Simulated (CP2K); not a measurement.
**Core excitations of methylthioethylene**

Wanted: line positions and strengths at the C K edge of methylthioethylene.

Program: CP2K 2026.2. Level of theory: linear-response TDDFT with core-valence separation, all-electron GAPW. Results are calculated unless marked as measured.

### Step 1. Starting point

Bond lengths: C1–C2 1.337 Å, C2–S3 1.728 Å, S3–C4 1.807 Å, C1–H5 1.086 Å, C1–H6 1.085 Å, C2–H7 1.086 Å, C4–H8 1.094 Å, C4–H9 1.093 Å, C4–H10 1.094 Å. Angles: C1–C2–S3 121.1°, C1–C2–H7 119.6°, S3–C2–H7 119.3°, C2–C1–H5 122.0°, C2–C1–H6 120.6°, H5–C1–H6 117.4°, C2–S3–C4 100.5°, S3–C4–H8 110.5°, S3–C4–H9 109.3°, S3–C4–H10 110.5°, H8–C4–H9 108.6°, H8–C4–H10 109.3°, H9–C4–H10 108.6°.

### Step 2. Relaxing the start structure

The start structure is a rough guess, built from the bonding pattern.

run.inp reads:

```
&GLOBAL
  PROJECT mol
  RUN_TYPE GEO_OPT
  PRINT_LEVEL LOW
  PREFERRED_DIAG_LIBRARY SCALAPACK
&END GLOBAL
&MOTION
  &GEO_OPT
    OPTIMIZER BFGS
    MAX_ITER 60
    MAX_FORCE 6.0E-4
    MAX_DR 6.0E-3
    RMS_DR 3.0E-3
  &END GEO_OPT
&END MOTION
&FORCE_EVAL
  &DFT
    BASIS_SET_FILE_NAME BASIS_MOLOPT_UZH
    POTENTIAL_FILE_NAME POTENTIAL_UZH
    CHARGE 0
    &MGRID
      CUTOFF 320
      REL_CUTOFF 40
    &END MGRID
    &SCF
      EPS_SCF 1.0E-6
      MAX_SCF 60
    &END SCF
    &XC
      &XC_FUNCTIONAL PBE
      &END XC_FUNCTIONAL
    &END XC
  &END DFT
  &SUBSYS
    &CELL
      ABC 13 13 13
      PERIODIC XYZ
    &END CELL
    &TOPOLOGY
      &CENTER_COORDINATES
      &END CENTER_COORDINATES
    &END TOPOLOGY
    &COORD
      C     2.066300   -0.310100   -0.439000
      C     0.769100   -0.332100   -0.117600
      S    -0.192100    1.102700   -0.186100
      C    -1.792800    0.451000    0.342500
      H     2.566500    0.600900   -0.753600
      H     2.662100   -1.215500   -0.393200
      H     0.308800   -1.266200    0.192100
      H    -2.137400   -0.324900   -0.346900
      H    -2.527700    1.260400    0.350900
      H    -1.722900    0.033800    1.351000
    &END COORD
    &KIND C
      BASIS_SET TZV2P-MOLOPT-PBE-GTH-q4
      POTENTIAL GTH-PBE-q4
    &END KIND
    &KIND S
      BASIS_SET TZV2P-MOLOPT-PBE-GTH-q6
      POTENTIAL GTH-PBE-q6
    &END KIND
    &KIND H
      BASIS_SET TZV2P-MOLOPT-PBE-GTH-q1
      POTENTIAL GTH-PBE-q1
    &END KIND
  &END SUBSYS
&END FORCE_EVAL
```

The run is started by

```bash
> OMP_NUM_THREADS=2 cp2k.psmp -i run.inp -o run.out
```

Numbers of over 12 decimals in the logs are rounded to 6 here.

What it wrote:

```text
 [... set-up and first SCF ...]
    16 DIIS/Diag.  0.31E-06    1.1     0.00000034       -30.8107200769 -9.09E-13
  *** SCF run converged in    16 steps ***
  Electronic density on regular grids:        -23.9999999999        0.0000000001
  Core density on regular grids:               23.9999999979       -0.0000000021
  Total charge density on r-space grids:       -0.0000000019
  Total charge density g-space grids:          -0.0000000019
  Overlap energy of the core charge distribution:               2.81163e-06
[...]
Total charge density on r-space grids:       -0.0000000020
  Total charge density g-space grids:          -0.0000000020
  Overlap energy of the core charge distribution:               2.49794e-06
  Self energy of the core charge distribution:                -72.605904
  Core Hamiltonian energy:                                     20.813991
  Hartree energy:                                              30.558124
  Exchange-correlation energy:                                 -9.578189
  Total energy:                                               -30.811975
 ENERGY| Total FORCE_EVAL ( QS ) energy [hartree]            -30.811975
```

It took 2.9 min on 2 threads of Arm Neoverse V2, shared host; peak memory 1.2 GiB; 4.8 min of CPU time.

The optimisation converged. Bond lengths (Å): C1–C2 1.342, C2–S3 1.752, S3–C4 1.813, C–H 1.089 to 1.097.

### Step 3. C K edge, PBEh(45%), aug-cc-pVDZ

One atom of each bonding pattern is excited: C1 (bonded to C and 2 H), C2 (bonded to C, S and H) and C4 (bonded to S and 3 H).

run.inp reads:

```
&GLOBAL
  PROJECT mol
  RUN_TYPE ENERGY
  PRINT_LEVEL LOW
  PREFERRED_DIAG_LIBRARY SCALAPACK
&END GLOBAL
&FORCE_EVAL
  &DFT
    BASIS_SET_FILE_NAME EMSL_BASIS_SETS
    POTENTIAL_FILE_NAME POTENTIAL
    AUTO_BASIS RI_XAS MEDIUM
    CHARGE 0
    &MGRID
      CUTOFF 300
      REL_CUTOFF 50
      NGRIDS 5
    &END MGRID
    &QS
      METHOD GAPW
    &END QS
    &POISSON
      PERIODIC NONE
      PSOLVER WAVELET
    &END POISSON
    &SCF
      SCF_GUESS ATOMIC
      EPS_SCF 1.0E-07
      MAX_SCF 60
    &END SCF
    &XC
      &XC_FUNCTIONAL
        &HYB_GGA_XC_PBEH
          _BETA 0.45
        &END HYB_GGA_XC_PBEH
      &END XC_FUNCTIONAL
      &HF
        FRACTION 0.45
        &MEMORY
          MAX_MEMORY 4800
        &END MEMORY
      &END HF
    &END XC
    &XAS_TDP
      &DONOR_STATES
        DEFINE_EXCITED BY_INDEX
        ATOM_LIST 1 2 4
        STATE_TYPES 1s 1s 1s
        N_SEARCH 8
        LOCALIZE
      &END DONOR_STATES
      TAMM_DANCOFF T
      N_EXCITED 30
      GRID C 150 200
      &KERNEL
        RI_REGION 3
        &XC_FUNCTIONAL
          &HYB_GGA_XC_PBEH
            _BETA 0.45
          &END HYB_GGA_XC_PBEH
        &END XC_FUNCTIONAL
        &EXACT_EXCHANGE
          FRACTION 0.45
        &END EXACT_EXCHANGE
      &END KERNEL
    &END XAS_TDP
    &LOCALIZE
    &END LOCALIZE
  &END DFT
  &SUBSYS
    &CELL
      ABC 14 14 14
      PERIODIC NONE
    &END CELL
    &TOPOLOGY
      &CENTER_COORDINATES
      &END CENTER_COORDINATES
    &END TOPOLOGY
    &COORD
      C     2.096385   -0.314486   -0.444695
      C     0.790326   -0.292249   -0.135642
      S    -0.228166    1.131901   -0.186944
      C    -1.808511    0.427668    0.353966
      H     2.639484    0.575999   -0.761221
      H     2.653499   -1.248240   -0.385980
      H     0.278572   -1.205486    0.177679
      H    -2.156192   -0.345641   -0.342621
      H    -2.531279    1.251990    0.356176
      H    -1.734117    0.018545    1.369282
    &END COORD
    &KIND C
      BASIS_SET aug-cc-pVDZ
      POTENTIAL ALL
    &END KIND
    &KIND S
      BASIS_SET aug-cc-pVDZ
      POTENTIAL ALL
    &END KIND
    &KIND H
      BASIS_SET aug-cc-pVDZ
      POTENTIAL ALL
    &END KIND
  &END SUBSYS
&END FORCE_EVAL
```

What it wrote:

```text
[banner, memory and clock lines left out]
 [... set-up lines ...]
 [... banner ...]
 TOTAL NUMBERS AND MAXIMUM NUMBERS
  Total number of            - Atomic kinds:                                   3
                             - Atoms:                                         10
                             - Shell sets:                                    62
                             - Shells:                                        68
                             - Primitive Cartesian functions:                117
                             - Cartesian basis functions:                    158
                             - Spherical basis functions:                    150
  Maximum angular momentum of the orbital basis functions:                     2
 SCF PARAMETERS         Density guess:                                    ATOMIC
                        max_scf:                                              60
                        max_scf_history:                                       0
                        max_diis:                                              4
                        eps_scf:                                        1.00E-07
                        eps_scf_history:                                0.00E+00
                        eps_diis:                                       1.00E-01
                        eps_eigval:                                     1.00E-05
                        level_shift [a.u.]:                             0.000000
                        Mixing method:                           DIRECT_P_MIXING
                        No outer SCF
 Extrapolation method: initial_guess
 Number of electrons:                                                         40
 Number of occupied orbitals:                                                 20
 Number of molecular orbitals:                                                20
 Number of orbital functions:                                                150
 Number of independent orbital functions:                                    150
 SCF WAVEFUNCTION OPTIMIZATION
  Step     Update method      Time    Convergence         Total energy    Change
     1 P_Mix/Diag. 0.40E+00    9.0     0.66189828      -516.6770014700 -5.17E+02
     2 P_Mix/Diag. 0.40E+00    2.6     0.35077132      -516.2138551350  4.63E-01
     3 P_Mix/Diag. 0.40E+00    2.7     0.18753916      -516.0217591866  1.92E-01
     4 P_Mix/Diag. 0.40E+00    2.7     0.11079377      -515.9393109778  8.24E-02
     5 P_Mix/Diag. 0.40E+00    2.7     0.06674192      -515.9020481733  3.73E-02
     6 DIIS/Diag.  0.39E-02    2.7     0.03905654      -515.8842256792  1.78E-02
     7 DIIS/Diag.  0.90E-03    2.7     0.00206392      -515.8642797828  1.99E-02
     8 DIIS/Diag.  0.18E-02    2.7     0.00415380      -515.8642745153  5.27E-06
     9 DIIS/Diag.  0.32E-03    2.7     0.00047910      -515.8642822268 -7.71E-06
    10 DIIS/Diag.  0.49E-04    2.7     0.00007687      -515.8642824130 -1.86E-07
    11 DIIS/Diag.  0.25E-04    2.8     0.00002074      -515.8642824194 -6.35E-09
    12 DIIS/Diag.  0.14E-04    2.7     0.00001352      -515.8642824197 -3.21E-10
    13 DIIS/Diag.  0.23E-05    2.7     0.00000184      -515.8642824198 -1.32E-10
    14 DIIS/Diag.  0.13E-05    2.7     0.00000186      -515.8642824198 -7.84E-12
    15 DIIS/Diag.  0.71E-06    2.7     0.00000033      -515.8642824198 -7.96E-13
    16 DIIS/Diag.  0.15E-06    2.7     0.00000023      -515.8642824198 -6.82E-13
    17 DIIS/Diag.  0.10E-06    2.7     0.00000006      -515.8642824198  3.41E-13
  *** SCF run converged in    17 steps ***
  Electronic density on regular grids:        -27.4477441981       12.5522558019
  Core density on regular grids:               40.0000000000       -0.0000000000
  Hard and soft densities (Lebedev):         -151.9101188501     -139.3578630239
  Total Rho_soft + Rho1_hard - Rho1_soft      -40.0000000243
  Total charge density (r-space):              -0.0000000243
  Total Rho_soft + Rho0_soft (g-space):         0.0000001015
  Overlap energy of the core charge distribution:               8.70659e-06
  Self energy of the core charge distribution:               -267.744576
  Core Hamiltonian energy:                                   -247.490113
  Hartree energy:                                              84.693882
  Exchange-correlation energy:                                 -7.453631
  Hartree-Fock Exchange energy:                               -19.197945
  GAPW| Exc from hard and soft atomic rho1:                   -17.274270
  GAPW| local Eh = 1 center integrals:                        -41.397639
  Total energy:                                              -515.864282
  !===========================================================================!
  !                              XAS TDP                                      !
  !    Starting TDDFPT driven X-rays absorption spectroscopy calculations     !
  !===========================================================================!
  # Create and initialize the XAS_TDP environment
 LOCALIZE| The spread relative to a set of orbitals is computed
 LOCALIZE| Orbitals to be localized: Those with index between          1 and        8
 LOCALIZE| Spread defined by the Berry phase operator
 LOCALIZE| Optimal unitary transformation generated by Jacobi algorithm
  XAS_TDP| Reference calculation: Restricted Closed-Shell Kohn-Sham
  XAS_TDP| Tamm-Dancoff Approximation (TDA): On
  XAS_TDP| Transition Dipole Representation: VELOCITY
  XAS_TDP| EPS_PGF_XAS: 1.0E-05 (= EPS_PGF_ORB)
  XAS_TDP| EPS_FILTER: 1.0E-10
  XAS_TDP| Radial Grid(s) Info: Kind,  na,  nr
                                   C, 150, 200
  XAS_TDP| RI Region's Radius:  3.00 Ang
  XAS_TDP| XC Kernel Functional(s) used for the kernel:
 [... set-up lines ...]
  XAS_TDP| Exact Exchange Kernel: Yes
  EXACT_EXCHANGE| Scale: 0.450
  EXACT_EXCHANGE| Potential : Coulomb
  EXACT_EXCHANGE| EPS_SCREENING: 1.0E-08
  XAS_TDP| Overlap matrix occupation:  1.00
  # Localizing core orbitals for better identification
    Spread Functional     sum_in -w_i ln(|z_in|^2)    sum_in w_i(1-|z_in|^2)
                          sum_in w_i(1-|z_in|^2)/n
    Initial Spread (Berry) :                 1.3133066540        1.3102802169
                                             0.1637850271
    Localization by iterative Jacobi rotation
    Localization  for spin   1 converged in   2869 iterations
    Spread Functional     sum_in -w_i ln(|z_in|^2)    sum_in w_i(1-|z_in|^2)
                          sum_in w_i(1-|z_in|^2)/n
    Total Spread (Berry) :                   1.1021327154        1.1003668195
                                             0.1375458524
  # Diagonalize localized MOs wrt the KS matrix in the subspace of each excited
    atom for better donor state identification.
  # Assign the relevant subset of the    8  lowest energy MOs to excited atoms
                    Associated    Associated        Distance to   MO spread (Ang^2)
  Spin  MO index    atom index     atom kind    MO center (Ang)   -w_i ln(|z_ij|^2)
     1         2             2             C          1.972E-05           2.756E-02
     1         3             4             C          1.104E-05           2.756E-02
     1         4             1             C          6.717E-06           2.757E-02
  # Integrating the xc kernel on the atomic grids ...
      Excited atom, natoms in RI_REGION:
                 1                    6
                 2                    9
                 4                    7
  # Computing the RI 3-center Coulomb integrals ...
  # Computing the RI 3-center Exchange integrals for batch    1(/   2) of 2 atoms of kind: C
  # Start of calculations for donor state of type 1s for atom   2 of kind C
    The following localized MO(s) have been associated with the donor state(s)
    based on the overlap with the components of a minimal STO basis:
                                             Spin   MO index     overlap(sum)
                                                1          2          0.98788
    The next best overlap for spin 1 is 0.00000 for MO with index    1
    Mulliken population analysis retricted to the associated MO(s) yields:
                                                  Spin  MO index     charge
                                                     1         2      0.987
    Calculations done:
    First singlet XAS excitation energy (eV):                281.822003
  # Start of calculations for donor state of type 1s for atom   4 of kind C
    The following localized MO(s) have been associated with the donor state(s)
    based on the overlap with the components of a minimal STO basis:
                                             Spin   MO index     overlap(sum)
                                                1          3          0.99210
    The next best overlap for spin 1 is 0.00000 for MO with index    1
    Mulliken population analysis retricted to the associated MO(s) yields:
                                                  Spin  MO index     charge
                                                     1         3      0.992
    Calculations done:
    First singlet XAS excitation energy (eV):                283.831210
  # Computing the RI 3-center Exchange integrals for batch    2(/   2) of 1 atoms of kind: C
  # Start of calculations for donor state of type 1s for atom   1 of kind C
    The following localized MO(s) have been associated with the donor state(s)
    based on the overlap with the components of a minimal STO basis:
                                             Spin   MO index     overlap(sum)
                                                1          4          0.98694
    The next best overlap for spin 1 is 0.00000 for MO with index    1
    Mulliken population analysis retricted to the associated MO(s) yields:
                                                  Spin  MO index     charge
                                                     1         4      0.986
    Calculations done:
    First singlet XAS excitation energy (eV):                281.037265
  !===========================================================================!
  !     End of TDDFPT driven X-rays absorption spectroscopy calculations      !
  !===========================================================================!
 ENERGY| Total FORCE_EVAL ( QS ) energy [hartree]           -515.864282
```

The job ended after 66 s (2 threads; peak memory 1.9 GiB; 1.8 min of CPU time).

150 basis functions. The leading line of an atom is its first one with 35 % of the strongest within 2.5 eV of its lowest line over the strength cut. The first lines with a strength over 0.0015, states within 0.01 eV together:

```
                     atom  energy (eV)  states  strength, one atom
 C1 (bonded to C and 2 H)       281.04       1              0.0473
                                283.94       1              0.0052
                                284.36       1              0.0146
                                284.89       1              0.0022
                                285.06       1              0.0024
                                285.39       1              0.0036
                                285.55       1              0.0016
C2 (bonded to C, S and H)       281.82       1              0.0542
                                284.69       1              0.0368
                                284.85       1              0.0082
                                285.63       1              0.0058
                                286.31       1              0.0015
                                287.08       1              0.0024
                                287.50       1              0.0018
 C4 (bonded to S and 3 H)       283.83       1              0.0394
                                284.57       1              0.0079
                                285.03       1              0.0142
                                285.26       1              0.0230
                                285.72       1              0.0085
                                286.14       1              0.0018
                                286.38       1              0.0062
```

On this uncorrected scale the thresholds (GW2X ionisation energy less its shift, from the run below) lie at C1 285.8, C2 286.9 and C4 286.8 eV; lines above them are discretised continuum.

Broadened with Gaussians of full width 0.5 eV, alike atoms added (oscillator strength per eV; rows of zeros left out):

```csv
E (eV),sum,C1,C2,C4
280.50,0.004,0.004,0.000,0.000
280.75,0.036,0.036,0.000,0.000
281.00,0.087,0.087,0.000,0.000
281.25,0.056,0.054,0.003,0.000
281.50,0.041,0.008,0.032,0.000
281.75,0.096,0.000,0.096,0.000
282.00,0.072,0.000,0.072,0.000
282.25,0.014,0.000,0.014,0.000
282.50,0.001,0.000,0.001,0.000
283.25,0.002,0.000,0.000,0.002
283.50,0.023,0.001,0.000,0.022
283.75,0.076,0.007,0.000,0.069
284.00,0.070,0.016,0.000,0.054
284.25,0.051,0.027,0.008,0.016
284.50,0.089,0.024,0.050,0.016
284.75,0.114,0.010,0.080,0.024
285.00,0.095,0.010,0.037,0.049
285.25,0.078,0.011,0.007,0.060
285.50,0.053,0.010,0.009,0.034
285.75,0.038,0.008,0.011,0.020
286.00,0.030,0.012,0.006,0.012
286.25,0.031,0.013,0.004,0.014
286.50,0.023,0.007,0.003,0.013
286.75,0.023,0.012,0.003,0.008
287.00,0.035,0.023,0.006,0.007
287.25,0.033,0.017,0.007,0.010
287.50,0.053,0.014,0.011,0.028
287.75,0.091,0.019,0.019,0.054
288.00,0.078,0.014,0.019,0.044
288.25,0.033,0.006,0.012,0.016
288.50,0.019,0.003,0.007,0.009
288.75,0.019,0.004,0.007,0.007
289.00,0.022,0.012,0.004,0.006
289.25,0.026,0.019,0.003,0.004
289.50,0.015,0.008,0.004,0.003
289.75,0.011,0.002,0.006,0.003
290.00,0.010,0.003,0.005,0.003
290.25,0.012,0.003,0.006,0.003
290.50,0.016,0.002,0.013,0.002
290.75,0.010,0.001,0.008,0.001
291.00,0.007,0.001,0.002,0.004
```

(Continued in part 2 of 2.)

[Banner, clock and machine lines of the logs are left out without a mark of their own.]

[Logs are printed without paths, hosts, clocks, repeated set-up lines and the standing remarks that a program may print on its own settings, such as how far it seeks lower states.]

[Hosts, paths, dates, database ids (printed as entryN), source tags and the programs' standing remarks are cut or masked in the printed files.]
